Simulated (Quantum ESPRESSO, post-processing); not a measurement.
# 1T-CrTe2, 1 layer: parallel layout and speed, part 4 of 4

Wanted: time, iterations and memory of 1T-CrTe2, 1 layer by layout of ranks, pools and threads.

Quantum ESPRESSO 7.5; plane-wave DFT, PBE, SSSP efficiency pseudopotentials.

So far. Step 7 (SCF with pw.x: 1 rank, 1 pool, 4 threads a rank): Counted from each run's own zero (the Fermi level), the vacuum level differs from the first run's by +2 meV. Step 8 (Ground state: 2 ranks, 2 pools, 1 thread a rank): Counted from each run's own zero (the Fermi level), the vacuum level differs from the first run's by -1 meV.

### Step 9. SCF with pw.x: 1 rank, 1 pool, 1 thread a rank

c7.in reads:

```
&control
  prefix = 'c7'
  outdir = './out'
  pseudo_dir = './pseudo'
  calculation = 'scf'
  tprnfor = .true.
/
&system
  ibrav = 0
  nat = 3
  ntyp = 2
  ecutwfc = 45
  ecutrho = 360
  occupations = 'smearing'
  smearing = 'fd'
  degauss = 0.004
  assume_isolated = 'esm'
  esm_bc = 'bc1'
  nspin = 2
  starting_magnetization(2) = 0.5
/
&electrons
  conv_thr = 1e-07
  mixing_beta = 0.4
  electron_maxstep = 120
  mixing_mode = 'local-TF'
/
ATOMIC_SPECIES
  Te  127.6000  Te_pbe_v1.uspp.F.UPF
  Cr  51.9961  cr_pbe_v1.5.uspp.F.UPF
CELL_PARAMETERS angstrom
  3.69000000000000 0.00000000000000 0.00000000000000
  -1.84500000000000 3.19563373996458 0.00000000000000
  0.00000000000000 0.00000000000000 20.15537699807804
ATOMIC_POSITIONS crystal
  Te  0.666666666667 0.333333333333 -0.078276308064
  Cr  0.000000000000 0.000000000000 0.000000000000
  Te  0.333333333333 0.666666666667 0.078276308064
K_POINTS automatic
  6 6 1 0 0 0
```

On the command line:

```console
> OMP_NUM_THREADS=1 pw.x -nk 1 -in c7.in > c7.out
```

Log:

```text
[banner, memory and clock lines left out]
Program PWSCF v.7.5 starts
[...]
Message from routine setup:
[...]
number of electrons       =        26.00
     number of Kohn-Sham states=           17
     kinetic-energy cutoff     =      45.0000  Ry
     charge density cutoff     =     360.0000  Ry
[...]
number of k points=     7  Fermi-Dirac smearing, width (Ry)=  0.0040
[...]
Dense  grid:   184827 G-vectors     FFT dimensions: (  45,  45, 240)
[...]
negative rho (up, down):  1.214E-03 5.658E-04
     Starting wfcs are   18 randomized atomic wfcs
[...]
negative rho (up, down):  3.936E-04 9.434E-04
[...]
estimated scf accuracy    <       0.35896605 Ry
     total magnetization       =     2.71 Bohr mag/cell
     absolute magnetization    =     4.34 Bohr mag/cell
[...]
negative rho (up, down):  1.442E-04 1.929E-03
[...]
estimated scf accuracy    <       0.29844749 Ry
     total magnetization       =     2.62 Bohr mag/cell
     absolute magnetization    =     4.03 Bohr mag/cell
[...]
negative rho (up, down):  7.503E-07 3.157E-03
[...]
estimated scf accuracy    <       0.17893755 Ry
     total magnetization       =     2.56 Bohr mag/cell
     absolute magnetization    =     4.00 Bohr mag/cell
[...]
negative rho (up, down):  1.212E-07 3.827E-03
[...]
estimated scf accuracy    <       0.06899742 Ry
     total magnetization       =     2.45 Bohr mag/cell
     absolute magnetization    =     3.81 Bohr mag/cell
[...]
negative rho (up, down):  2.722E-08 3.701E-03
[...]
estimated scf accuracy    <       0.01422661 Ry
     total magnetization       =     2.43 Bohr mag/cell
     absolute magnetization    =     3.53 Bohr mag/cell
[...]
negative rho (up, down):  0.000E+00 3.735E-03
[...]
estimated scf accuracy    <       0.00781441 Ry
     total magnetization       =     2.43 Bohr mag/cell
     absolute magnetization    =     3.44 Bohr mag/cell
[...]
negative rho (up, down):  4.570E-08 3.362E-03
[...]
estimated scf accuracy    <       0.00712694 Ry
     total magnetization       =     2.43 Bohr mag/cell
     absolute magnetization    =     3.44 Bohr mag/cell
[...]
negative rho (up, down):  0.000E+00 3.270E-03
[...]
estimated scf accuracy    <       0.00820923 Ry
     total magnetization       =     2.41 Bohr mag/cell
     absolute magnetization    =     3.24 Bohr mag/cell
[...]
negative rho (up, down):  0.000E+00 3.232E-03
[...]
estimated scf accuracy    <       0.00614732 Ry
     total magnetization       =     2.44 Bohr mag/cell
     absolute magnetization    =     3.28 Bohr mag/cell
[...]
negative rho (up, down):  3.605E-07 3.571E-03
[...]
estimated scf accuracy    <       0.00198571 Ry
     total magnetization       =     2.44 Bohr mag/cell
     absolute magnetization    =     3.30 Bohr mag/cell
[...]
negative rho (up, down):  4.728E-05 3.814E-03
[...]
estimated scf accuracy    <       0.00814885 Ry
     total magnetization       =     2.44 Bohr mag/cell
     absolute magnetization    =     3.42 Bohr mag/cell
[...]
negative rho (up, down):  2.245E-04 3.714E-03
[...]
estimated scf accuracy    <       0.00675054 Ry
     total magnetization       =     2.44 Bohr mag/cell
     absolute magnetization    =     3.44 Bohr mag/cell
[...]
negative rho (up, down):  1.455E-04 3.540E-03
[...]
estimated scf accuracy    <       0.00033801 Ry
     total magnetization       =     2.43 Bohr mag/cell
     absolute magnetization    =     3.33 Bohr mag/cell
[...]
negative rho (up, down):  4.950E-04 3.966E-03
[...]
estimated scf accuracy    <       0.00067415 Ry
     total magnetization       =     2.44 Bohr mag/cell
     absolute magnetization    =     3.31 Bohr mag/cell
[...]
negative rho (up, down):  3.868E-04 3.818E-03
[...]
estimated scf accuracy    <       0.00013310 Ry
     total magnetization       =     2.44 Bohr mag/cell
     absolute magnetization    =     3.32 Bohr mag/cell
[...]
negative rho (up, down):  2.864E-04 3.692E-03
[...]
estimated scf accuracy    <       0.00004372 Ry
     total magnetization       =     2.44 Bohr mag/cell
     absolute magnetization    =     3.32 Bohr mag/cell
[...]
negative rho (up, down):  3.167E-04 3.670E-03
[...]
estimated scf accuracy    <       0.00000519 Ry
     total magnetization       =     2.44 Bohr mag/cell
     absolute magnetization    =     3.32 Bohr mag/cell
[...]
negative rho (up, down):  3.011E-04 3.648E-03
[...]
estimated scf accuracy    <       0.00000071 Ry
     total magnetization       =     2.44 Bohr mag/cell
     absolute magnetization    =     3.32 Bohr mag/cell
[...]
negative rho (up, down):  3.020E-04 3.652E-03
[...]
estimated scf accuracy    <       0.00000048 Ry
     total magnetization       =     2.44 Bohr mag/cell
     absolute magnetization    =     3.32 Bohr mag/cell
[...]
negative rho (up, down):  3.031E-04 3.654E-03
[...]
the Fermi energy is    -5.1359 ev
!    total energy              =    -228.52162272 Ry
     estimated scf accuracy    <       0.00000009 Ry
     smearing contrib. (-TS)   =      -0.00099283 Ry
     internal energy E=F+TS    =    -228.52062989 Ry
[...]
one-electron contribution =     415.57011419 Ry
     hartree contribution      =    -211.16607175 Ry
     xc contribution           =     -51.50476370 Ry
     ewald contribution        =    -381.41990863 Ry
     total magnetization       =     2.44 Bohr mag/cell
     absolute magnetization    =     3.32 Bohr mag/cell
     convergence has been achieved in  20 iterations
     negative rho (up, down):  3.031E-04 3.654E-03
[...]
Total force =     0.045571     Total SCF correction =     0.000658
[...]
```

Run time: 2.5 min. Hardware: 1 MPI rank of Arm Neoverse V1, shared host; peak memory 0.74 GiB.

This step gave:

- Fermi energy: -5.136 eV
- vacuum line at the lower end of the cell, over the Fermi level: 5.136 eV
- vacuum line at the upper end of the cell, over the Fermi level: 5.136 eV

The program's own clock; routines nest. Time by routine:

| routine | wall time (s) | calls |
| --- | --- | --- |
| PWSCF | 152.4 | 1 |
| electrons | 146.9 | 1 |
| c_bands | 65.82 | 20 |
| cegterg | 63.83 | 280 |
| h_psi | 51.59 | 1581 |
| fftw | 48.71 | 34844 |
| vloc_psi | 45.83 | 1581 |
| sum_band | 41.97 | 20 |
| newd | 20.94 | 21 |
| v_of_rho | 9.73 | 21 |
| mix_rho | 9.34 | 20 |
| ffts | 5.29 | 2375 |
| fft | 4.99 | 538 |
| calbec | 3.75 | 1917 |

Counted from each run's own zero (the Fermi level), the vacuum level differs from the first run's by -3 meV.

### Step 10. The series side by side

All levels:

| level | vacuum level over the Fermi level (eV) | its change from the first (meV) | energy from the first (meV an atom) | SCF iterations | wall time (s) | peak memory (GiB) | CPU time (s) |
| --- | --- | --- | --- | --- | --- | --- | --- |
| 4 ranks, 4 pools, 1 thread a rank | 5.139 | 0 | 0 | 24 | 74.16 | 1.18 | 296.1 |
| 4 ranks, 2 pools, 1 thread a rank | 5.139 | -0.3 | 5.90e-4 | 21 | 51.01 | 0.96 | 203.6 |
| 4 ranks, 1 pool, 1 thread a rank | 5.137 | -1.9 | 3.63e-4 | 22 | 45.91 | 0.86 | 183.2 |
| 2 ranks, 2 pools, 2 threads a rank | 5.137 | -1.7 | -9.52e-4 | 22 | 156 | 0.88 | 399.5 |
| 2 ranks, 1 pool, 2 threads a rank | 5.139 | 0 | 2.49e-4 | 22 | 70.94 | 0.79 | 196.6 |
| 1 rank, 1 pool, 4 threads a rank | 5.14 | 1.6 | 0.001225 | 21 | 372.5 | 0.74 | 668.8 |
| 2 ranks, 2 pools, 1 thread a rank | 5.138 | -0.7 | -3.85e-4 | 22 | 102.2 | 0.88 | 204.1 |
| 1 rank, 1 pool, 1 thread a rank | 5.136 | -3 | -9.30e-4 | 20 | 152.8 | 0.74 | 152.8 |

### Step 11. A check by hand

Efficiency = (t₁ n₁)/(t₂ n₂) an iteration = (152.8/20 × 1) / (45.9/22 × 4) = 0.92.

### Step 12. Results

| Item | Value |
| --- | --- |
| fastest | 4 ranks, 1 pool, 1 thread a rank: 46 s, 22 iterations |
| slowest that converged | 1 rank, 1 pool, 4 threads a rank: 6.2 min, 21 iterations |
| largest change of the vacuum level | 3 meV |

The fastest choice is 4 ranks, 1 pool, 1 thread a rank: 46 s, 22 iterations. From 1 to 4 cores the time an iteration falls from 7.6 to 2.1 s, a parallel efficiency of 92 % by this measure and of 83 % in wall time; iterations differ in number and cost. On all 4 cores the layouts span 2.1 s (4 ranks, 1 pool, 1 thread a rank) to 18 s an iteration (1 rank, 1 pool, 4 threads a rank), and 0.74 to 1.2 GiB. Some layouts with several threads a rank ran hardly faster than one core, or slower; the cause (binding, or neighbours on the host) was not examined. The vacuum level differs by up to 5 meV between layouts, the slack that the SCF threshold leaves. Iteration counts run from 20 to 24 with the layout alone. The times come from a shared host and are rough. Peak memory is sampled during the run and can miss the peak. The geometry is as built, not relaxed.

[Logs are printed without paths, hosts, clocks, repeated set-up lines and the standing remarks that a program may print on its own settings, such as how far it seeks lower states.]

[Hosts, paths, dates, database ids (printed as entryN), source tags and the programs' standing remarks are cut or masked in the printed files.]

[Maps of the electrostatic potential energy from the unnamed code leave out the sawtooth potential of an applied field or a dipole correction, so their vacuum need not be flat; planar profiles and work functions include it.]
